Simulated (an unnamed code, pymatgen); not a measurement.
## From a powder pattern to the unit cell

The list is the powder pattern of one crystalline phase, taken with Cu Kα1 X-rays, λ = 1.54056 Å. It contains Bi, Co and S. Its calculated density is 5.89 g/cm³.

Simulated with pymatgen: kinematic powder X-ray diffraction, neutral independent atoms without anomalous dispersion, Lorentz-polarisation factor of an unpolarised beam without monochromator; isotropic B of 0.36 Å² (Bi), 0.58 Å² (Co) and 0.69 Å² (S). Listed are lines of intensity 2 or more between 0° and 65°.

2θ in degrees (relative intensity): 15.862 (28), 20.690 (16), 26.178 (100), 29.424 (33), 32.038 (12), 33.598 (35), 38.445 (23), 42.096 (30), 44.052 (29), 45.255 (8.4), 47.349 (4.5), 48.904 (3.6), 50.249 (33), 53.642 (15), 53.863 (11), 58.107 (3.0), 58.316 (14), 61.050 (9.2), 63.515 (3.1)

**Task.** Index the lines, give the cell and say what the absences tell of the space group.

A cell with tetragonal axes accounts for every line: 1/d² = (h² + k²)/a² + l²/c². Least squares over the listed lines gives 1/a² = 0.054349 and 1/c² = 0.032086 Å⁻².

| 2θ (°) | 1/d² obs | hkl | 1/d² calc |
| --- | --- | --- | --- |
| 15.862 | 0.03209 | 001 | 0.03209 |
| 20.690 | 0.05435 | 100 | 0.05435 |
| 26.178 | 0.08644 | 101 | 0.08644 |
| 29.424 | 0.10870 | 110 | 0.10870 |
| 32.038 | 0.12835 | 002 | 0.12834 |
| 33.598 | 0.14078 | 111 | 0.14078 |
| 38.445 | 0.18269 | 102 | 0.18269 |
| 42.096 | 0.21740 | 200 | 0.21740 |
| 44.052 | 0.23704 | 112 | 0.23704 |
| 45.255 | 0.24948 | 201 | 0.24948 |
| 47.349 | 0.27174 | 210 | 0.27175 |
| 48.904 | 0.28877 | 003 | 0.28877 |
| 50.249 | 0.30383 | 211 | 0.30383 |
| 53.642 | 0.34312 | 103 | 0.34312 |
| 53.863 | 0.34574 | 202 | 0.34574 |
| 58.107 | 0.39747 | 113 | 0.39747 |
| 58.316 | 0.40009 | 212 | 0.40009 |
| 61.050 | 0.43479 | 220 | 0.43479 |
| 63.515 | 0.46689 | 221 | 0.46688 |

Cell: a = 4.2895 Å, c = 5.5827 Å; volume 102.7 Å³.

In the true structure no condition holds for general hkl: the lattice is primitive. The space group sets no further condition on zones or rows. Absences alone leave P4, P-4, P4/m, P422, P4mm, P-42m, P-4m2 and P4/mmm; intensities must choose among them.

The cell's mass is ρV/1.6605 = 364 u, which 1 × CoBiS3 (364.11 u each) matches.

Structure used (CoBiS3, P4mm (no. 99)):

```
site  atom    x    y       z
  1a    Bi    0    0  0.0282
  1b    Co  1/2  1/2  0.5954
  2c     S    0  1/2  0.7108
  1b     S  1/2  1/2  0.2063
```

The structure is made up (other elements in a known structure type) and was relaxed with DFT (PBE) in that symmetry; it need not be stable.

Wall times of the underlying runs (CoBiS3), all on 4 threads of Arm Neoverse V1, shared host:

| program | run | level | atoms | k-mesh | cutoff | wall time |
| --- | --- | --- | --- | --- | --- | --- |
| pymatgen | X-ray powder pattern | – | – | – | – | 1.4 s |
| unnamed code | cell relaxation | PBE, spin-polarised | 5 | 6×6×6 | 420 eV | 2 min |

[Logs are printed without paths, hosts, clocks, repeated set-up lines and the standing remarks that a program may print on its own settings, such as how far it seeks lower states.]

[A formula made up here can match a known compound.]
